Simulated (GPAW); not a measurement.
# CdO (honeycomb monolayer): G0W0 with GPAW, start to end

Wanted: ground state, empty states, screening and self-energy for CdO (honeycomb monolayer).

Main program and level: GPAW 26.7.0; PBE and many-body steps on it, plane waves.

**1. Starting point**

The cell holds 2 atoms: 1 Cd and 1 O. Its edges and angles: a = 3.166 Å, b = 3.166 Å, c = 11.400 Å, α = 90.0°, β = 90.0°, γ = 120.0°. Vacuum lies along c.

The start is a generated structure, not a measured one.

**2. Relaxation**

This step: GPAW 26.7.0; DFT, PBE, plane waves, PAW.

Gaps follow bond lengths, so the structure is brought to rest first.

File run.py:

```python
import json
import numpy as np
from gpaw.mpi import world
from ase import Atoms
from ase.constraints import FixSymmetry
from ase.filters import FrechetCellFilter
from ase.optimize import BFGS
from gpaw import GPAW, PW, FermiDirac

atoms = Atoms(['Cd', 'O'],
    cell=[[3.1656662299, 0.0000000000, 0.0000000000],
      [-1.5828331150, 2.7415473750, 0.0000000000],
      [0.0000000000, 0.0000000000, 11.4000000000]],
    scaled_positions=[[0.3333333333, 0.6666666667, 0.4824561404],
      [0.6666666667, 0.3333333333, 0.5175438596]],
    pbc=(True, True, False))
atoms.set_constraint(FixSymmetry(atoms))
atoms.calc = GPAW(mode=PW(700),
    xc='PBE',
    kpts={'size': (9, 9, 1), 'gamma': True},
    occupations=FermiDirac(0.02),
    convergence={'density': 1e-5},
    txt='relax.txt')
steps = []
opt = BFGS(FrechetCellFilter(atoms, mask=[1, 1, 0, 0, 0, 1]), logfile='bfgs.log')
opt.attach(lambda: steps.append([atoms.get_potential_energy(), atoms.cell[:], atoms.positions.copy(), atoms.get_forces()]))
converged = opt.run(fmax=0.03, steps=50)
res = {'converged': bool(converged), 'steps': steps, 'cell': atoms.cell[:], 'frac': atoms.get_scaled_positions()}

if world.rank == 0:
    with open('result.json', 'w') as f:
        json.dump(res, f, default=lambda x: x.tolist())
```

Command:

```bash
> mpirun -n 8 gpaw python run.py
```

Numbers of over 12 decimals in the logs are rounded to 6 here.

The program printed:

```text
Step     Time          Energy          fmax
BFGS:    0        -5.577014        8.191391
BFGS:    1        -6.989814        3.450818
BFGS:    2        -7.378406        1.172875
[...]
BFGS:    8        -7.628774        0.168803
BFGS:    9        -7.629633        0.006069
```

Run time: 62 s. Hardware: 8 MPI ranks of Arm Neoverse N1, shared host; peak memory 1.8 GiB; 8.2 min of CPU time.

The steps of the relaxation:

| step | energy less that of the first step (eV) | largest force (eV/Å) |
| --- | --- | --- |
| 1 | 0.0000 | 2.0918 |
| 2 | -1.4132 | 0.3259 |
| 3 | -1.8018 | 0.4749 |
| 4 | -1.8805 | 0.7016 |
| 5 | -1.9106 | 0.7290 |
| 6 | -1.9460 | 0.6507 |
| 7 | -1.9877 | 0.4536 |
| 8 | -2.0289 | 0.2159 |
| 9 | -2.0522 | 0.0432 |
| 10 | -2.0530 | 0.0061 |

The atoms that moved most (Å):

| atom | dx | dy | dz | length |
| --- | --- | --- | --- | --- |
| Cd1 | 0.000 | 0.000 | 0.198 | 0.198 |
| O2 | 0.000 | 0.000 | -0.198 | 0.198 |

Final coordinates:

```xyz
2
Lattice="3.6565 0.0000 0.0000 -1.8283 3.1667 0.0000 0.0000 0.0000 11.4000" Properties=species:S:1:pos:R:3
Cd    0.0000    2.1111    5.6974
O     1.8283    1.0556    5.7015
```

**3. Ground state**

The ground-state density comes first.

File run.py:

```python
import json
import numpy as np
from gpaw.mpi import world
from ase import Atoms
from gpaw import GPAW, PW, FermiDirac

atoms = Atoms(['Cd', 'O'],
    cell=[[3.6565405561, 0.0000000000, 0.0000000000],
      [-1.8282702781, 3.1666570116, 0.0000000000],
      [0.0000000000, 0.0000000000, 11.4000000000]],
    scaled_positions=[[0.3333333333, 0.6666666667, 0.4997732369],
      [0.6666666667, 0.3333333333, 0.5001312156]],
    pbc=(True, True, False))
calc = GPAW(mode=PW(600),
    xc='PBE',
    kpts={'size': (9, 9, 1), 'gamma': True},
    occupations=FermiDirac(0.001),
    nbands=-7,
    convergence={'density': 1e-6, 'bands': -3},
    maxiter=100,
    txt='gs.txt')
atoms.calc = calc
res = {'energy': atoms.get_potential_energy()}
kpts = calc.get_ibz_k_points()
res['kpts'] = kpts
res['eigenvalues'] = [calc.get_eigenvalues(kpt=k) for k in range(len(kpts))]
res['n_electrons'] = calc.get_number_of_electrons()
calc.write('gs.gpw')

if world.rank == 0:
    with open('result.json', 'w') as f:
        json.dump(res, f, default=lambda x: x.tolist())
```

Command:

```bash
> mpirun -n 8 gpaw python run.py
```

The program printed:

```text
__  _  _
 | _ |_)|_||  |
 |__||  | ||/\| - 26.7.0

Input parameters:
  mode=PW(ecut=600.0),
  convergence={'density': 1e-06, 'bands': -3},
  kpts=MonkhorstPack(size=(9, 9, 1), gamma=True),
  maxiter=100,
  nbands=-7,
  occupations=Occupations(name='fermi-dirac', width=0.001, fixmagmom=False),
  xc=XC(name='PBE')
  [... matrices ...]
Diagonalizing LCAO Hamiltonian
Converting LCAO to pw mode

        Cd O

Atoms  # Å, Bohr magnetons
|   | symbol |         x |        y |        z |    initial magnetic moments |
| 0 |     Cd | -0.000000 | 2.111105 | 5.697415 | ( 0.0000,  0.0000,  0.0000) |
| 1 |      O |  1.828270 | 1.055552 | 5.701496 | ( 0.0000,  0.0000,  0.0000) |

Unit cell  # Å
| periodic |         x |        y |         z |   lengths |     angles |
|      yes |  3.656541 | 0.000000 |  0.000000 |  3.656541 |  90.000000 |
|      yes | -1.828270 | 3.166657 |  0.000000 |  3.656541 |  90.000000 |
|       no |  0.000000 | 0.000000 | 11.400000 | 11.400000 | 120.000000 |

Number of symmetries: 6
Symmetry operations  # r_c * U_cc + t_c -> r_c
|   | kind |            matrix            |
| 0 |  σ   |  1, 1, 0,  0,-1, 0,  0, 0, 1 |
| 1 |  E   |  1, 0, 0,  0, 1, 0,  0, 0, 1 |
| 2 |  C3  |  0, 1, 0, -1,-1, 0,  0, 0, 1 |
| 3 |  σ   |  0,-1, 0, -1, 0, 0,  0, 0, 1 |
| 4 |  σ   | -1, 0, 0,  1, 1, 0,  0, 0, 1 |
| 5 |  C3  | -1,-1, 0,  1, 0, 0,  0, 0, 1 |

BZ-sampling:
  Number of BZ points: 81
  Number of IBZ points: 12

  Monkhorst-Pack size: [9, 9, 1]
  Monkhorst-Pack shift: [0, 0, 0]

K-points  # in reciprocal-cell coordinates
|     |                                coordinates |     weight |
|   0 | (  0.00000000,   0.00000000,   0.00000000) | 0.01234568 |
|   1 | (  0.11111111,   0.00000000,   0.00000000) | 0.07407407 |
|   2 | (  0.22222222,  -0.11111111,   0.00000000) | 0.07407407 |
|   3 | (  0.22222222,   0.00000000,   0.00000000) | 0.07407407 |
|   4 | (  0.33333333,  -0.11111111,   0.00000000) | 0.14814815 |
|   5 | (  0.33333333,   0.00000000,   0.00000000) | 0.07407407 |
|   6 | (  0.33333333,   0.33333333,   0.00000000) | 0.02469136 |
|   7 | (  0.44444444,  -0.22222222,   0.00000000) | 0.07407407 |
|   8 | (  0.44444444,  -0.11111111,   0.00000000) | 0.14814815 |
|   9 | (  0.44444444,   0.00000000,   0.00000000) | 0.07407407 |
| ... |                                            |            |
|  11 | (  0.44444444,   0.44444444,   0.00000000) | 0.07407407 |

Plane wave coefficients: 4419
Cutoff: 600.0 eV

Spin-components: 1 (collinear spins)
Bands:           16
Projectors:      11
Spin-degeneracy: 2
Datatype:        complex128

  Storage: CPU
  Wave functions: 13_575_168 bytes (1_696_896 per core)
  Projectors: 18_665_856 bytes (2_333_232 per core)
  [... matrices ...]
Parallelization:
  kpt:    4
  domain: 2
  band:   1

Density:
  Valence electrons: 18.0
  Components: 1
  Grid points: [21 21 70]
  Charge: 0.0  # |e|

Potential:
  Grid points: [21 21 70]

species:
  Cd:
    name:    Cadmium
    Z:       48.0
    valence: 12
    core:    36
    charge:  0.0  # [|e|]
    compensation charges:
      type: gauss
      rc: 0.38  # [Å]
      lmax: 2
    cutoffs:
      filter: 2.12  # [Å]
      core: 2.62  # [Å]
    projectors
    | kind |    occ | energy [eV] | rcut [Å] |
    |   5s |  2.000 |      -5.655 |    1.191 |
    |   5p |  0.000 |      -1.186 |    1.228 |
    |   4d | 10.000 |     -11.739 |    1.164 |
    |    s |        |      21.556 |    1.191 |
    |    p |        |      26.026 |    1.228 |
    |    d |        |      15.473 |    1.164 |

    Using partial waves for Cd as LCAO basis

  O:
    name:    Oxygen
    Z:       8.0
    valence: 6
    core:    2
    charge:  0.0  # [|e|]
    compensation charges:
      type: gauss
      rc: 0.21  # [Å]
      lmax: 2
    cutoffs:
      filter: 1.17  # [Å]
      core: 0.83  # [Å]
    projectors
    | kind |    occ | energy [eV] | rcut [Å] |
    |   2s |  2.000 |     -23.961 |    0.688 |
    |   2p |  4.000 |      -9.029 |    0.598 |
    |    s |        |       3.251 |    0.688 |
    |    p |        |      18.182 |    0.598 |
    |    d |        |       0.000 |    0.619 |

    Using partial waves for O as LCAO basis

Reference energy: -154213.970638  # eV

eigensolver:
  PPCG
  Converge bands: -3
  niter=2

density mixing:
  MSR1-Mixer
  Pratt-step length: 0.05
  Maximum mixing coefficient: 0.75
  Old densities: 10
  SVD Regularization: 0.005
  Good broyden scale: 1.0
  Trust region scale: 1.0
  Backstep threshold: 4.0
  History deletion threshold: 6.0
  Fourier metric: weight=20.0, sigma=0.015

occupation numbers:
  Fermi-Dirac:
    width: 0.0010  # eV

poisson solver:
  ecut: 4800.0  # eV

xc functional:
  name: PBE with 2 nearest neighbor stencil

Initialization done in: 1.218 s

convergence criteria:
- Maximum integral of absolute [dens]ity change: 1e-06 electrons / valence electron
- Maximum [total energy] change in last 3 cyles: 0.0005 eV / valence electron
- Maximum integral of absolute [eigenst]ate change: 4e-08 eV^2 / valence electron
maximum number of iterations: 100

SCF iterations
|iter     |     time |      energy | eigst |  dens |
|iter:   1|  |  -10.004625 | +0.41 |       |
|iter:   2|  |   -9.246013 | +0.35 | -0.89 |
|iter:   3|  |   -7.606897 | -0.29 | -0.94 |
|iter:   4|  |   -7.569866 | -2.05 | -1.47 |
|iter:   5|  |   -7.558915 | -2.64 | -1.67 |
|iter:   6|  |   -7.558004 | -3.60 | -2.53 |
|iter:   7|  |   -7.558057c| -4.92 | -2.99 |
|iter:   8|  |   -7.558052c| -5.83 | -3.63 |
|iter:   9|  |   -7.558052c| -7.23 | -4.37 |
|iter:  10|  |   -7.558052c| -7.76c| -5.12 |
|iter:  11|  |   -7.558052c| -8.35c| -5.73 |
|iter:  12|  |   -7.558052c| -8.90c| -6.21c|

Converged in 12 steps
SCF loop duration: 4.957 s (0.413 s/step)
Energy contributions relative to reference atoms: (reference = -154213.970638)
  [... matrices ...]
Energy contributions:
  Kinetic:          22.261545
  Coulomb:         -20.207947
  Zero:              0.151973
  External:          0.000000
  Xc:               -9.763623
  Entropy:          -0.000000
  Spinorbit:         0.000000
  ----------------------------
  Free energy:      -7.558052
  Extrapolated:     -7.558052

dipole moment: (-2.409509, 1.391121, -0.001656)  # |e|*Ang

Fermi level: -2.230
Eigenvalues  # (at kpt = [0.000, 0.000, 0.000])
| band index |      eig [eV] | occ [0-2] |
|          0 |       -19.461 |     2.000 |
|          1 |       -10.191 |     2.000 |
|          2 |       -10.191 |     2.000 |
|          3 |        -9.246 |     2.000 |
|          4 |        -9.246 |     2.000 |
|          5 |        -9.194 |     2.000 |
|          6 |        -4.620 |     2.000 |
|          7 |        -2.788 |     2.000 |
|          8 |        -2.787 |     2.000 |
|          9 |        -2.010 |     0.000 |
|         10 |         1.348 |     0.000 |
|         11 |         1.998 |     0.000 |
|         12 |         4.682 |     0.000 |
|         13 |         4.730 |     0.000 |
|         14 |         9.111 |     0.000 |
|         15 |         9.111 |     0.000 |

Gap: 0.778 eV
Transition (v -> c):
  (s=0, k=0, n=8, [0.00, 0.00, 0.00]) -> (s=0, k=0, n=9, [0.00, 0.00, 0.00])
No difference between direct/indirect transitions
vacuum-level: 2.214  # V
# Writing to gs.gpw (mode='')
  [... matrices ...]
```

It took 8.6 s on 8 MPI ranks; peak memory 1.3 GiB.

Numbers from this step:

```
total energy               : -7.558 eV
gap                        : 0.7776 eV
k of the valence top       : 0, 0, 0
k of the conduction bottom : 0, 0, 0
least direct gap           : 0.7776 eV
```

The gap is direct, at Γ.

**4. Empty states on the mesh, 9×9×1 mesh, 224 bands**

The sums over transitions need many empty states on a uniform mesh; this step solves for them.

File run.py:

```python
import json
import numpy as np
from gpaw.mpi import world
from gpaw import GPAW

calc = GPAW('gs.gpw').fixed_density(kpts={'size': (9, 9, 1), 'gamma': True},
    nbands=261,
    convergence={'bands': 224},
    txt='nscf.txt')
calc.write('full.gpw', mode='all')
res = {}
kpts = calc.get_ibz_k_points()
res['kpts'] = kpts
res['eigenvalues'] = [calc.get_eigenvalues(kpt=k) for k in range(len(kpts))]
res['n_electrons'] = calc.get_number_of_electrons()

if world.rank == 0:
    with open('result.json', 'w') as f:
        json.dump(res, f, default=lambda x: x.tolist())
```

Command:

```bash
> mpirun -n 8 gpaw python run.py
```

The program printed:

```text
Diagonalizing LCAO Hamiltonian
Converting LCAO to pw mode
convergence criteria:
- Maximum integral of absolute [eigenst]ate change: 4e-08 eV^2 / valence electron
maximum number of iterations: 100

SCF iterations
|iter     |     time |      energy | eigst |  dens |
|iter:   1|  |             | +4.73 |       |
|iter:   2|  |             | +3.51 |       |
|iter:   3|  |             | +2.59 |       |
[...]
|iter:  15|  |             | -7.09 |       |
|iter:  16|  |             | -7.36 |       |
|iter:  17|  |             | -7.68c|       |
SCF steps: 17
  __  _  _
 | _ |_)|_||  |
 |__||  | ||/\| - 26.7.0

Input parameters:
  mode=PW(ecut=600.0),
  convergence={'bands': 224},
  gpts=array([21, 21, 70]),
  kpts=MonkhorstPack(size=(9, 9, 1), gamma=True),
  maxiter=100,
  nbands=261,
  occupations=Occupations(name='fermi-dirac', width=0.001, fixmagmom=False),
  parallel={},
  xc=XC(name='PBE')
# Writing to full.gpw (mode='all')
  [... matrices ...]

timing:  # [seconds]
  Total: 0.245  # ━━━━━━━━━━━━━━━━━━━━━━━━━━━━━━━━━━━━━━━━━━━━━━━━━━━━━━━━━━━
```

The job ended after 2.2 min (8 MPI ranks; peak memory 1.8 GiB; 17 min of CPU time).

This step gave:

```yaml
gap: 0.7776 eV
k_of_the_valence_top: 0, 0, 0
k_of_the_conduction_bottom: 0, 0, 0
least_direct_gap: 0.7776 eV
k_points_computed: 12
lowest_point_of_the_top_converged_band_above_the_valence_top: 77.9020 eV
```

On this mesh the gap is 0.778 eV.

**5. Screening and self-energy, 9×9×1 mesh, 99 bands, screening to 48 eV**

G0W0 replaces the xc potential by the self-energy, built once from these orbitals. Only a window of levels is corrected, while the sums run over the empty bands that the input names.

This step: G0W0 on PBE, plane waves, PAW.

File run.py:

```python
import json
import numpy as np
from gpaw.mpi import world
from gpaw.response.g0w0 import G0W0

gw = G0W0('full.gpw',
    filename='gw',
    kpts=[0],
    bands=(7, 11),
    ecut=48,
    nbands=99,
    truncation='2D',
    integrate_gamma='sphere',
    q0_correction=True,
    frequencies={'type': 'nonlinear', 'domega0': 0.15, 'omega2': 15.0},
    eta=0.1,
    nblocksmax=True)
gw.calculate()
res = {mode: {k: v for k, v in r.items() if k != 'sigma_eskwn'}
       for mode, r in gw.all_results.items()}

if world.rank == 0:
    with open('result.json', 'w') as f:
        json.dump(res, f, default=lambda x: x.tolist())
```

Command:

```bash
> mpirun -n 8 gpaw python run.py
```

The program printed:

```text
Using integrator: PointIntegrator
NonLinearFrequencyDescriptor(from 0.000 to 66.134 eV, 157 points)
Nonperiodic BCs:  [False False  True]
Using integrator: PointIntegrator
NonLinearFrequencyDescriptor(from 0.000 to 66.134 eV, 157 points)
Nonperiodic BCs:  [False False  True]
Applying analytical 2D correction to W:
    Evaluating Gamma point contribution to W on a 13x13x1 grid
  ___  _ _ _
 |   || | | |
 | | || | | |
 |__ ||_____|
 |___|

BZ k-points: Symmetries present (total): 6

  [... matrices ...]
81 k-points: 9 x 9 x 1 Monkhorst-Pack grid
12 k-points in the irreducible part of the Brillouin zone
       k-points in crystal coordinates                weights
   0:     0.00000000    0.00000000    0.00000000          1/81
   1:     0.11111111    0.00000000    0.00000000          6/81
   2:     0.22222222   -0.11111111    0.00000000          6/81
   3:     0.22222222    0.00000000    0.00000000          6/81
   4:     0.33333333   -0.11111111    0.00000000         12/81
   5:     0.33333333    0.00000000    0.00000000          6/81
   6:     0.33333333    0.33333333    0.00000000          2/81
   7:     0.44444444   -0.22222222    0.00000000          6/81
   8:     0.44444444   -0.11111111    0.00000000         12/81
   9:     0.44444444    0.00000000    0.00000000          6/81
          ...
  11:     0.44444444    0.44444444    0.00000000          6/81

Distributing spins, k-points and bands (1 x 1 x 4) over 1 process
Number of blocks: 8

Quasi particle states:
k-points (IBZ indices): [0]
Band range: (7, 11)
  [... matrices ...]
Computational parameters:
Plane wave cut-off: 48 eV
Number of bands: 99
Coulomb cutoff: 2D
Broadening: 0.1 eV

fxc modes: GW
Kernel: RPA
Using full-frequency real axis integration
Summing all q:

Calculating screened Coulomb potential
2D Coulomb truncation
NonLinearFrequencyDescriptor(from 0.000 to 66.134 eV, 157 points)
Removing empty qpoint cache files...

Calculating chi0 body with:
    Ground state adapter containing:
    Number of spins: 1
    Number of kpoints: 81
    Number of irreducible kpoints: 12
    Number of completely occupied states: 9
    Number of partially occupied states: 9
    Occupied states memory: 4.239349 M / cpu

    Linear response parametrization:
    q_c: [0.0, 0.0, 0.0]
    Number of frequency points: 157
    Planewave cutoff: 48.0
    Number of bands: 99
    Number of planewaves: 97
    Broadening (eta): 0.1
    comm.size: 8
    kncomm.size: 1
    blockcomm.size: 8

    Memory estimate of potentially large arrays:
        chi0_wGG: 2.817560 M / cpu
Integrating chi0 body.

Symmetries of q_c:
    Direct symmetries (Uq -> q): 6
    Indirect symmetries (TUq -> q): 6
In total 12 allowed symmetries.

  [... matrices ...]
12 groups of equivalent kpoints. 85.185185% reduction.

Integral kind: spectral function
Integrating chi0 head and wings.

Symmetries of q_c:
    Direct symmetries (Uq -> q): 6
    Indirect symmetries (TUq -> q): 6
In total 12 allowed symmetries.

  [... matrices ...]
12 groups of equivalent kpoints. 85.185185% reduction.

Integral kind: spectral function wings

Calculating chi0 body with:
    Ground state adapter containing:
    Number of spins: 1
    Number of kpoints: 81
    Number of irreducible kpoints: 12
    Number of completely occupied states: 9
    Number of partially occupied states: 9
    Occupied states memory: 4.239349 M / cpu

[... the further q-points ...]

Results:
f:      Occupation numbers
eps:     KS-eigenvalues [eV]
vxc:     KS vxc [eV]
exx:     Exact exchange [eV]
sigma:   Self-energies [eV]
dsigma:  Self-energy derivatives
Z:       Renormalization factors
qp:      QP-energies [eV]

k-point 0 (0): (0.000, 0.000, 0.000)                GW
band       f     eps     vxc     exx   sigma  dsigma       Z      qp
                                                                   GW
   7   1.000  -2.788 -24.235 -28.659   3.620  -0.529   0.654  -3.313
   8   1.000  -2.787 -24.235 -28.659   3.620  -0.529   0.654  -3.313
   9   0.000  -2.010 -11.155  -7.743  -2.272  -0.417   0.706  -1.206
  10   0.000   1.348  -6.937  -4.382  -1.615  -0.424   0.702   2.008
```

Elapsed: 2.3 min, on 8 MPI ranks; peak memory 3.3 GiB; 18 min of CPU time.

This step gave:

```yaml
g0w0_gap_on_the_points_computed: 2.107 eV
least_direct_g0w0_gap_on_the_computed_points: 2.107 eV
z_at_the_valence_top: 0.6538
z_at_the_conduction_bottom: 0.7055
starting_gap_on_the_mesh: 0.7776 eV
k_of_the_valence_top: 0, 0, 0
k_of_the_conduction_bottom: 0, 0, 0
```

The gap on the mesh goes from 0.78 eV to 2.11 eV, a correction of +1.33 eV.

Limits: finite bands, cutoff and mesh; d shell near the gap, gap tends to lie low; no spin-orbit coupling. v1 is the top filled band, c1 the lowest empty one. Levels before and after the correction, in eV, zero at the valence-band top of each column:

|  | conduction bottom | valence top |
| --- | --- | --- |
| Kohn-Sham | 0.78 | 0.00 |
| G0W0 | 2.11 | 0.00 |

|  | level | energy (eV) |
| --- | --- | --- |
| Kohn-Sham | Γ v2-v1 | 0.000 |
| Kohn-Sham | Γ c1 | 0.778 |
| Kohn-Sham | Γ c2 | 4.136 |
| G0W0 | Γ v2-v1 | 0.000 |
| G0W0 | Γ c1 | 2.107 |
| G0W0 | Γ c2 | 5.321 |

**6. Where the time went**

Times are wall times on 8 MPI ranks of Arm Neoverse N1, shared host, good to a factor of about two.

| step | time | share | memory (GiB) |
| --- | --- | --- | --- |
| relaxation | 62 s | 18 % | 1.8 |
| ground state | 8.6 s | 3 % | 1.3 |
| empty states on the mesh | 2.2 min | 38 % | 1.8 |
| screening and self-energy | 2.3 min | 41 % | 3.3 |

**7. Results**

```json
{
 "PBE gap": "0.78 eV, direct",
 "G0W0 gap on the mesh": "2.11 eV",
 "GW settings": "9×9×1 mesh, 99 bands, screening to 48 eV, full frequency, Hilbert transform",
 "known limits": "not at the basis limit; d shell near the gap, gap tends to lie low; no spin-orbit coupling"
}
```

What this shows: G0W0 moves the gap on the mesh from 0.78 eV to 2.11 eV (+1.33 eV), with Z of 0.65 and 0.71 at the edges. Only 1 of the mesh's irreducible points was corrected, so a valley elsewhere could overtake. Bands and cutoff are finite, so the gap is not at the basis limit. The miss can reach some tenths of an eV and take either sign; the mesh is an error of its own. These stock PAW sets were not made for GW. In the G0W0 run levels were corrected at 1 k point alone, so a gap called «on the mesh» is the least over those, and an edge elsewhere would be missed. A d shell, filled or nearly so, lies near the gap. One-shot GW converges very slowly in bands there, not always from below, and on a semilocal start the gap tends to come out low; starts rich in exact exchange can overshoot instead. The many-body steps are scalar-relativistic: spin-orbit coupling is not in them.

[Paths, hosts, dates, memory and timing lines, banners, echoed tables and standing remarks are left out of the program output.]

[Logs are printed without paths, hosts, clocks, repeated set-up lines and the standing remarks that a program may print on its own settings, such as how far it seeks lower states.]

[Runs of the session that timed out or met a known fault of the program may be left out.]

[Hosts, paths, dates, database ids (printed as entryN), source tags and the programs' standing remarks are cut or masked in the printed files.]
